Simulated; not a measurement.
# Nb wire along [111], 4 atoms a period: bands by functional and under strain, part 2 of 3

Aim: is the Nb wire along [111], 4 atoms a period a metal or a semiconductor?

DFT PBE, plane waves, PAW; relaxation of a wire's period (the session's first sound run).

So far. Step 2 (Relaxation of atoms and period): The cell's length comes to 2.628 Å with spin left out.

## Step 3: Bands of the perfect wire

This step: DFT PBE, plane waves, PAW; channels and complex bands of a perfect wire.

At the relaxed period the Bloch states of the perfect wire are found at each energy: those that move forward count the open channels, and those that decay describe how a disturbance dies away inside the wire itself. An energy step of 0.035 eV is under the 0.039 eV that the program asks for its thermal average at 300 K.

Contents of input.yaml:

```yaml
crystal:
  lattice:
    - [11.481, 0.0, 0.0]
    - [0.0, 9.503, 0.0]
    - [0.0, 0.0, 2.6276523245]
  atoms:
    - { symbol: Nb, position: [0.314777208, 0.499979148, 0.0] }
    - { symbol: Nb, position: [0.5, 0.359812453, 0.344509848] }
    - { symbol: Nb, position: [0.5, 0.640145843, 0.655490152] }
    - { symbol: Nb, position: [0.685222792, 0.499979148, 0.0] }
kpoints:
  mp_grid: { grid: [1, 1, 31] }
  band_path: { path: ["Γ", Z], npoints: 50 }
scf:
  occupations: { method: fermi_dirac, width: 0.05 }
hamiltonian:
  xc: pbe
output:
  transmission:
    e_range: [-2, 2]
    de: 0.035
    kmesh: [1, 1]
    reduced_basis: true
    leads: [[0, 0]]
  dos: { e_range: [-5, 4] }
  write_potential: true
  write_density: true
  volumetric_format: npy
  elf: true
```

Command:

```bash
> dft run input.yaml --threads 8 --pin off --max-ram 16384MiB --backend cpu --events-out ev --progress --plain --runs-dir out
```

Numbers of over 12 decimals in the logs are rounded to 6 here.

Log:

```text
[...]
Crystal: 4 atoms, lattice volume = 286.687 Å³
Basis set: ecut = 420 eV, 5661 PW (Γ)
Bands: 32, of which v1, the nominal top of the filled ones, is band 26 counted from 1 (25 counted from 0)
Symmetry: 4 space group operations
[...]
k-points: 16 of 31
[...]
SCF iter   1: F=—  HF=-18201.637298 eV  |F-HF|=—  |Δ(HF+E_count)|=         —  Δρ=8.76e-3  dr2=1.07e0  ethr=1.77e-3  ⟨swp⟩=8.1  Hψ=2503  notcnv=0
[...]
SCF iter   9: F=-18201.543305 eV  HF=-18201.543305 eV  |F-HF|=3.91e-8  |Δ(HF+E_count)|=   1.27e-7  Δρ=3.58e-6  dr2=9.05e-8  ethr=1.92e-10  ⟨swp⟩=2.9  Hψ=1753  notcnv=0
SCF 1 converged in 9 iterations: F = -18201.543305 eV  dr2 = 9.05e-8
[...]
NSCF: frozen V_eff on 51 k-points
transmission: 4 of 24 steps passed
transmission: 8 of 24 steps passed
[...]
transmission: 24 of 24 steps passed
WARN: The output density's exchange-correlation potential varies sharply where the density is thin. Do not read a vacuum level from v_tot or v_xc, or from such a field of the output density. On a cell that repeats whose density bears no net charge and no dipole along the vacuum's axis use v_es (v_loc + v_h of the components); under efield.dipole_correction with no amplitude use v_es + v_field, which holds any externa [...]
SCF converged after 9 iterations
Free energy (F): -18201.543305 eV
[...]
Internal energy: -18201.488549 eV  (E = F + TS)
E sigma→0 (E₀):  -18201.515927 eV
Entropy (-TS):   -0.054756 eV (-13.689 meV/atom)
Fermi energy:    1.887599 eV
[...]
--- Band table (eV; the first three rows and the last of 16) ---
  k-point 0: bands = [... 22 lower, 0.3686, 0.6240, 0.8518, 1.2407, 1.8067, 2.0050, 2.4335, 3.0026, ... 2 higher]
  k-point 1: bands = [... 22 lower, 0.3813, 0.6606, 0.8552, 1.2483, 1.7956, 2.0149, 2.4060, 2.9887, ... 2 higher]
  k-point 2: bands = [... 22 lower, 0.4195, 0.7709, 0.8633, 1.2692, 1.7614, 2.0417, 2.3226, 2.9258, ... 2 higher]
  k-point 15: bands = [... 22 lower, 0.4320, 0.5697, 2.3996, 2.6180, 2.8080, 3.2544, 3.4393, 3.7657, ... 2 higher]
--- Transmission ---
  basis      : 957 plane waves across, 4 finite elements along
  points     : 1, standing for a mesh of 1 x 1
  filling    : by the input's occupations and mesh, since the crystals that have channels conduct as metals do. If one of these is a semiconductor, that mesh has misplaced its level
  energies   : 115 from -2.000000 to 1.990000 eV about the Fermi level, 0.035000 eV apart; the leads are filled to 0.000000 eV, and channels, transmission and decay are at -0.005000 eV
  crystal 0  : Nb4, at the sites [0, 0], period 2.6277 Å: whole cells are its period
    offset         : up to 0.0000 Å between an atom of the period and one for which it stands
    filled         : 4.5 meV over the level at which it is neutral
    channels       : 5.000000e0 a spin
    conductance    : 3.5783e14 S/m² at 300 K; may be off by some 0.0 % by where its bands' edges are placed, 0.0 % from the distance to neutral
```

Wall time 2.7 min (8 threads of Arm Neoverse V1, shared host); peak memory 3 GiB.

Numbers from this step:

| Property | Result |
| --- | --- |
| energy at zero smearing | -18201.5159 eV |
| channels at the energy nearest the Fermi level, one spin | 5 |
| conductance of the lead as this run defines it | 5.039 G₀ |
| band gap | 0 eV |

Open channels of the lead, one spin against energy, zero at the Fermi level:

energy (eV), open channels of the lead, one spin and a bar from the least value:
```
   -2.000       4.00 ######
   -1.895       6.00 ##################
   -1.790       6.00 ##################
   -1.685       4.00 ######
   -1.615       4.00 ######
   -1.510       5.00 ############
   -1.405       6.00 ##################
   -1.300       7.00 ########################
   -1.195       6.00 ##################
   -1.090       4.00 ######
   -0.985       3.00 
   -0.915       3.00 
   -0.810       3.00 
   -0.705       3.00 
   -0.600       4.00 ######
   -0.495       4.00 ######
   -0.390       4.00 ######
   -0.285       6.00 ##################
   -0.215       4.00 ######
   -0.110       6.00 ##################
   -0.005       5.00 ############
    0.100       5.00 ############
    0.205       8.00 ##############################
    0.310       8.00 ##############################
    0.415       8.00 ##############################
    0.485       8.00 ##############################
    0.590       8.00 ##############################
    0.695       8.00 ##############################
    0.800       7.00 ########################
    0.905       7.00 ########################
    1.010       8.00 ##############################
    1.115       8.00 ##############################
    1.185       7.00 ########################
    1.290       7.00 ########################
    1.395       6.00 ##################
    1.500       6.00 ##################
    1.605       5.00 ############
    1.710       5.00 ############
    1.815       5.00 ############
    1.885       6.00 ##################
```

The slowest values at each energy, most degenerate partners merged, listed up to 1.5 1/Å. Table of Im kz of the slowest decaying states by energy, zero at the Fermi level:

| energy (eV) | decay 1 (Å⁻¹) | decay 2 (Å⁻¹) | decay 3 (Å⁻¹) | decay 4 (Å⁻¹) |
| --- | --- | --- | --- | --- |
| -2.000 | 0.0692 | 0.135 | 0.166 | 0.170 |
| -1.790 | 0.128 | 0.186 | 0.288 | 0.308 |
| -1.615 | 0.0604 | 0.176 | 0.199 | 0.212 |
| -1.405 | 0.0573 | 0.152 | 0.177 | 0.225 |
| -1.195 | 0.0545 | 0.119 | 0.255 | 0.264 |
| -0.985 | 0.0790 | 0.123 | 0.143 | 0.144 |
| -0.810 | 0.0859 | 0.146 | 0.149 | 0.270 |
| -0.600 | 0.0418 | 0.129 | 0.133 | 0.267 |
| -0.390 | 0.00365 | 0.0747 | 0.152 | 0.247 |
| -0.215 | 0.0200 | 0.0348 | 0.147 | 0.217 |
| -0.005 | 0.0475 | 0.0910 | 0.190 | 0.198 |
| 0.205 | 0.117 | 0.145 | 0.201 | 0.235 |
| 0.415 | 0.0418 | 0.195 | 0.222 | 0.239 |
| 0.590 | 0.0985 | 0.128 | 0.199 | 0.228 |
| 0.800 | 0.0920 | 0.143 | 0.192 | 0.248 |
| 1.010 | 0.0601 | 0.120 | 0.181 | 0.285 |
| 1.185 | 0.0910 | 0.107 | 0.140 | 0.215 |
| 1.395 | 0.00838 | 0.133 | 0.233 | 0.268 |
| 1.605 | 0.0808 | 0.138 | 0.154 | 0.192 |
| 1.815 | 0.0529 | 0.112 | 0.175 | 0.188 |

The electronic bands at the labelled points (eV, zero at the Fermi level):

| point | band 24 | band 25 | band 26 | band 27 | band 28 | band 29 | band 30 | band 31 |
| --- | --- | --- | --- | --- | --- | --- | --- | --- |
| Γ | -1.26 | -1.04 | -0.65 | -0.08 | 0.12 | 0.55 | 1.11 | 1.12 |
| halfway | -0.35 | -0.31 | -0.18 | -0.10 | 0.16 | 0.28 | 0.41 | 1.29 |
| Z | -1.32 | 0.52 | 0.74 | 0.95 | 1.39 | 1.56 | 1.86 | 1.97 |

ELF in the ca plane at fractional y = 0.500, with atoms of Nb within 0.2 Å of it. It is the smooth field of the valence electrons, not physical close to the nuclei.

Ten even steps from '0' (0.01) to '9' (0.75), each cell a mean:
```
00000000000000
00001111111000
11122334332211
11123455543211
11112345432111
76542234322456
78997433347998
25898533358985
88874334334788
43333455543333
55545555555455
54443444443444
55444444444445
44444556554444
66533345433356
78996433346998
35898533358985
99875333335789
43322244422233
11112355532111
11123445443211
11112223222111
00000000000000
00000000000000
```
Columns run along c (2.6 Å), rows up along a (11.5 Å). Atoms in or near the plane, at fractional coordinates: Nb at (0.00, 0.31), Nb at (0.00, 0.69).

Valence density in the ca plane at fractional y = 0.500, with atoms of Nb within 0.2 Å of it. It is the smooth field of the valence electrons, not physical close to the nuclei.

Values in e/Å³, 24 rows by 14 columns, each cell a mean:
```
0.0 0.0 0.0 0.0 0.0 0.0 0.0 0.0 0.0 0.0 0.0 0.0 0.0 0.0
0.0 0.0 0.0 0.0 0.0 0.0 0.0 0.0 0.0 0.0 0.0 0.0 0.0 0.0
0.0 0.0 0.0 0.0 0.0 0.0 0.0 0.0 0.0 0.0 0.0 0.0 0.0 0.0
0.0 0.0 0.0 0.0 0.0 0.0 0.0 0.0 0.0 0.0 0.0 0.0 0.0 0.0
0.1 0.1 0.1 0.1 0.1 0.1 0.1 0.1 0.1 0.1 0.1 0.1 0.1 0.1
1.3 1.2 0.9 0.6 0.3 0.2 0.2 0.2 0.2 0.2 0.3 0.6 0.9 1.2
4.5 4.4 3.7 2.5 1.3 0.6 0.4 0.3 0.4 0.6 1.3 2.5 3.7 4.4
4.7 5.0 4.9 3.6 1.9 0.9 0.5 0.4 0.5 0.9 1.9 3.6 4.9 5.0
3.7 3.4 2.7 1.7 0.9 0.5 0.4 0.4 0.4 0.5 0.9 1.7 2.7 3.4
0.8 0.7 0.6 0.5 0.4 0.3 0.3 0.3 0.3 0.3 0.4 0.5 0.6 0.7
0.3 0.3 0.3 0.3 0.3 0.3 0.3 0.3 0.3 0.3 0.3 0.3 0.3 0.3
0.3 0.3 0.3 0.3 0.3 0.3 0.3 0.3 0.3 0.3 0.3 0.3 0.3 0.3
0.3 0.3 0.3 0.3 0.3 0.3 0.3 0.3 0.3 0.3 0.3 0.3 0.3 0.3
0.4 0.3 0.3 0.3 0.3 0.3 0.3 0.3 0.3 0.3 0.3 0.3 0.3 0.3
1.6 1.5 1.1 0.8 0.5 0.4 0.3 0.3 0.3 0.4 0.5 0.8 1.1 1.5
4.7 4.6 4.0 2.7 1.4 0.7 0.4 0.4 0.4 0.7 1.4 2.7 4.0 4.6
4.7 5.0 4.9 3.6 1.9 0.9 0.5 0.4 0.5 0.9 1.9 3.6 4.9 5.0
3.3 3.1 2.4 1.5 0.8 0.4 0.3 0.3 0.3 0.4 0.8 1.5 2.4 3.1
0.5 0.5 0.4 0.3 0.2 0.2 0.1 0.1 0.1 0.2 0.2 0.3 0.4 0.5
0.1 0.1 0.1 0.1 0.1 0.1 0.1 0.1 0.1 0.1 0.1 0.1 0.1 0.1
0.0 0.0 0.0 0.0 0.0 0.0 0.0 0.0 0.0 0.0 0.0 0.0 0.0 0.0
0.0 0.0 0.0 0.0 0.0 0.0 0.0 0.0 0.0 0.0 0.0 0.0 0.0 0.0
0.0 0.0 0.0 0.0 0.0 0.0 0.0 0.0 0.0 0.0 0.0 0.0 0.0 0.0
0.0 0.0 0.0 0.0 0.0 0.0 0.0 0.0 0.0 0.0 0.0 0.0 0.0 0.0
```
Columns run along c (2.6 Å), rows up along a (11.5 Å). Atoms in or near the plane, at fractional coordinates: Nb at (0.00, 0.31), Nb at (0.00, 0.69).

Electrostatic potential energy in the ca plane at fractional y = 0.500, with atoms of Nb within 0.2 Å of it. With pseudopotentials it is smooth inside the atoms' cores, unlike the true potential.

Ten even steps from '0' (-77 eV) to '9' (6 eV), each cell a mean:
```
99999999999999
99999999999999
99999999999999
99999999999999
99999999999999
66778999998776
01246788876421
00025788875200
22357899987532
77889999999887
99999999999999
99999999999999
99999999999999
99999999999999
56678999998766
00136789876310
00025788875200
23457899987543
78889999999888
99999999999999
99999999999999
99999999999999
99999999999999
99999999999999
```
Columns run along c (2.6 Å; values clipped at the 3rd and 97th percentile), rows up along a (11.5 Å). Atoms in or near the plane, at fractional coordinates: Nb at (0.00, 0.31), Nb at (0.00, 0.69).

By hand: the program gives 3.5783 × 10^14 S/m² over the cell's cross-section of 109.10 Å² = 1.091 × 10^-18 m², so one cell conducts 3.904 × 10^-4 S. Divided by G0 = 2e²/h = 7.748 × 10^-5 S this is 5.04 G0, a resistance of 2.56 kΩ.

At the computed energy nearest the Fermi level there are 5 channels a spin, and the thermal average gives 5.04 G₀.

## Step 4: Another level of theory, level LDA, cutoff 420 eV

This step: DFT LDA, plane waves, PAW; bands of a perfect wire at the PBE geometry.

The atoms stay at the PBE geometry and the functional changes. At fixed atoms LDA and the gradient-corrected functionals usually give like bands; this run checks that. Against the first PBE run of this kind, the mesh along the wire has 23 points against 31.

input.yaml, the sections that differ from step 3:

```yaml
kpoints:
  mp_grid: { grid: [1, 1, 23] }
  band_path: { path: ["Γ", Z], npoints: 50 }
hamiltonian:
  xc: lda
# crystal, scf: as in step 3
# output: removed
```

Log:

```text
[...]
Crystal: 4 atoms, lattice volume = 286.687 Å³
Basis set: ecut = 420 eV, 5661 PW (Γ)
Bands: 32, of which v1, the nominal top of the filled ones, is band 26 counted from 1 (25 counted from 0)
Symmetry: 4 space group operations
[...]
k-points: 12 of 23
[...]
SCF iter   1: F=—  HF=-17761.968294 eV  |F-HF|=—  |Δ(HF+E_count)|=         —  Δρ=9.68e-3  dr2=1.10e0  ethr=1.77e-3  ⟨swp⟩=7.8  Hψ=1879  notcnv=0
[...]
SCF iter   9: F=-17761.846732 eV  HF=-17761.846732 eV  |F-HF|=2.03e-8  |Δ(HF+E_count)|=   4.24e-8  Δρ=2.04e-6  dr2=3.03e-8  ethr=1.92e-10  ⟨swp⟩=3.9  Hψ=949  notcnv=0
SCF 1 converged in 9 iterations: F = -17761.846732 eV  dr2 = 3.03e-8
[...]
SCF converged after 9 iterations
Free energy (F): -17761.846732 eV
[...]
Internal energy: -17761.793036 eV  (E = F + TS)
E sigma→0 (E₀):  -17761.819884 eV
Entropy (-TS):   -0.053696 eV (-13.424 meV/atom)
Fermi energy:    1.613307 eV
[...]
--- Band table (eV; the first three rows and the last of 12) ---
  k-point 0: bands = [... 22 lower, 0.1089, 0.3475, 0.5720, 0.9765, 1.5247, 1.7280, 2.1819, 2.7232, ... 2 higher]
  k-point 1: bands = [... 22 lower, 0.1319, 0.4144, 0.5783, 0.9902, 1.5045, 1.7457, 2.1295, 2.7052, ... 2 higher]
  k-point 2: bands = [... 22 lower, 0.2012, 0.5900, 0.6159, 1.0248, 1.4417, 1.7907, 1.9730, 2.5994, ... 2 higher]
  k-point 11: bands = [... 22 lower, 0.1771, 0.3163, 2.1192, 2.3121, 2.4886, 2.9306, 3.1515, 3.5003, ... 2 higher]
```

Run time: 3.3 s. Hardware: 8 threads; peak memory 0.76 GiB.

Numbers from this step:

```
energy at zero smearing : -17761.8199 eV
```

Electronic bands along the path, in eV, zero at the Fermi level:

| point | band 24 | band 25 | band 26 | band 27 | band 28 | band 29 | band 30 | band 31 |
| --- | --- | --- | --- | --- | --- | --- | --- | --- |
| Γ | -1.27 | -1.04 | -0.64 | -0.09 | 0.11 | 0.57 | 1.11 | 1.15 |
| halfway | -0.34 | -0.30 | -0.17 | -0.10 | 0.16 | 0.29 | 0.42 | 1.28 |
| Z | -1.30 | 0.52 | 0.72 | 0.92 | 1.36 | 1.55 | 1.86 | 2.00 |

Bands cross the Fermi level, as under PBE at the relaxed period.

## Step 5: Levels at the same atoms, level PBEsol, cutoff 420 eV

This step: DFT PBEsol, plane waves, PAW; bands of a perfect wire at the PBE geometry.

The atoms stay at the PBE geometry and the functional changes. At fixed atoms LDA and the gradient-corrected functionals usually give like bands; this run checks that. Against the first PBE run of this kind, the mesh along the wire has 23 points against 31.

Changes to input.yaml since step 4:

```diff
@@ -16,2 +16,2 @@
 hamiltonian:
-  xc: lda
+  xc: pbesol
```

Log:

```text
[...]
Crystal: 4 atoms, lattice volume = 286.687 Å³
Basis set: ecut = 420 eV, 5661 PW (Γ)
Bands: 32, of which v1, the nominal top of the filled ones, is band 26 counted from 1 (25 counted from 0)
Symmetry: 4 space group operations
[...]
k-points: 12 of 23
[...]
--- Band table (eV; the first three rows and the last of 12) ---
  k-point 0: bands = [... 22 lower, 0.2809, 0.5350, 0.7529, 1.1575, 1.7208, 1.9137, 2.3402, 2.9172, ... 2 higher]
  k-point 1: bands = [... 22 lower, 0.3041, 0.6019, 0.7592, 1.1710, 1.6992, 1.9322, 2.2894, 2.8987, ... 2 higher]
  k-point 2: bands = [... 22 lower, 0.3737, 0.7710, 0.8031, 1.2049, 1.6337, 1.9782, 2.1375, 2.7815, ... 2 higher]
  k-point 11: bands = [... 22 lower, 0.3481, 0.4892, 2.3017, 2.5097, 2.6833, 3.1409, 3.3418, 3.6930, ... 2 higher]
[key lines of the parts left out:]
SCF converged after 9 iterations
Free energy (F): -17973.511087 eV
Fermi energy:    1.794187 eV
```

The job ended after 2.8 s (8 threads; peak memory 0.77 GiB).

Bands cross the Fermi level, as under PBE at the relaxed period.

## Step 6: Levels at the same atoms, level r2SCAN, cutoff 500 eV

This step: DFT r2SCAN, plane waves, PAW; bands of a perfect wire at the PBE geometry.

The atoms stay at the PBE geometry and the functional changes. r2SCAN also reads the kinetic-energy density; it often gives larger moments and wider gaps than PBE, at a higher cost. Against the first PBE run of this kind, the cutoff is 500 eV against 420 and the mesh along the wire has 23 points against 31.

Changes to input.yaml since step 5:

```diff
@@ -16,2 +16,2 @@
 hamiltonian:
-  xc: pbesol
+  xc: r2scan
```

Log:

```text
[...]
Crystal: 4 atoms, lattice volume = 286.687 Å³
Basis set: ecut = 500 eV, 7271 PW (Γ), exchange–correlation on 360×288×80 points (64 copies of the dense FFT grid, shifted against one another)
Bands: 32, of which v1, the nominal top of the filled ones, is band 26 counted from 1 (25 counted from 0)
Symmetry: 4 space group operations
[...]
k-points: 12 of 23
[...]
--- Band table (eV; the first three rows and the last of 12) ---
  k-point 0: bands = [... 22 lower, 0.2395, 0.5674, 0.8015, 1.1855, 1.8180, 2.0113, 2.4006, 2.9860, ... 2 higher]
  k-point 1: bands = [... 22 lower, 0.2639, 0.6367, 0.8074, 1.1994, 1.7985, 2.0291, 2.3553, 2.9504, ... 2 higher]
  k-point 2: bands = [... 22 lower, 0.3375, 0.8175, 0.8451, 1.2333, 1.7360, 2.0744, 2.2186, 2.8391, ... 2 higher]
  k-point 11: bands = [... 22 lower, 0.3123, 0.4648, 2.4512, 2.7818, 2.9012, 3.4201, 3.5824, 3.8843, ... 2 higher]
[key lines of the parts left out:]
SCF converged after 10 iterations
Free energy (F): -18246.472449 eV
Fermi energy:    1.899518 eV
```

The job ended after 7.4 s (8 threads; peak memory 1.4 GiB; 56 s of CPU time).

Electronic bands along the path, in eV, zero at the Fermi level:

| point | band 24 | band 25 | band 26 | band 27 | band 28 | band 29 | band 30 | band 31 |
| --- | --- | --- | --- | --- | --- | --- | --- | --- |
| Γ | -1.33 | -1.10 | -0.71 | -0.08 | 0.11 | 0.50 | 1.09 | 1.20 |
| halfway | -0.43 | -0.37 | -0.22 | -0.10 | 0.14 | 0.26 | 0.44 | 1.39 |
| Z | -1.44 | 0.56 | 0.90 | 1.06 | 1.58 | 1.69 | 1.96 | 1.99 |

Bands cross the Fermi level, as under PBE at the relaxed period.

(Part 2 of 3 ends here.)

[Logs are printed without paths, hosts, clocks, repeated set-up lines and the standing remarks that a program may print on its own settings, such as how far it seeks lower states.]

[Hosts, paths, dates, database ids (printed as entryN), source tags and the programs' standing remarks are cut or masked in the printed files.]
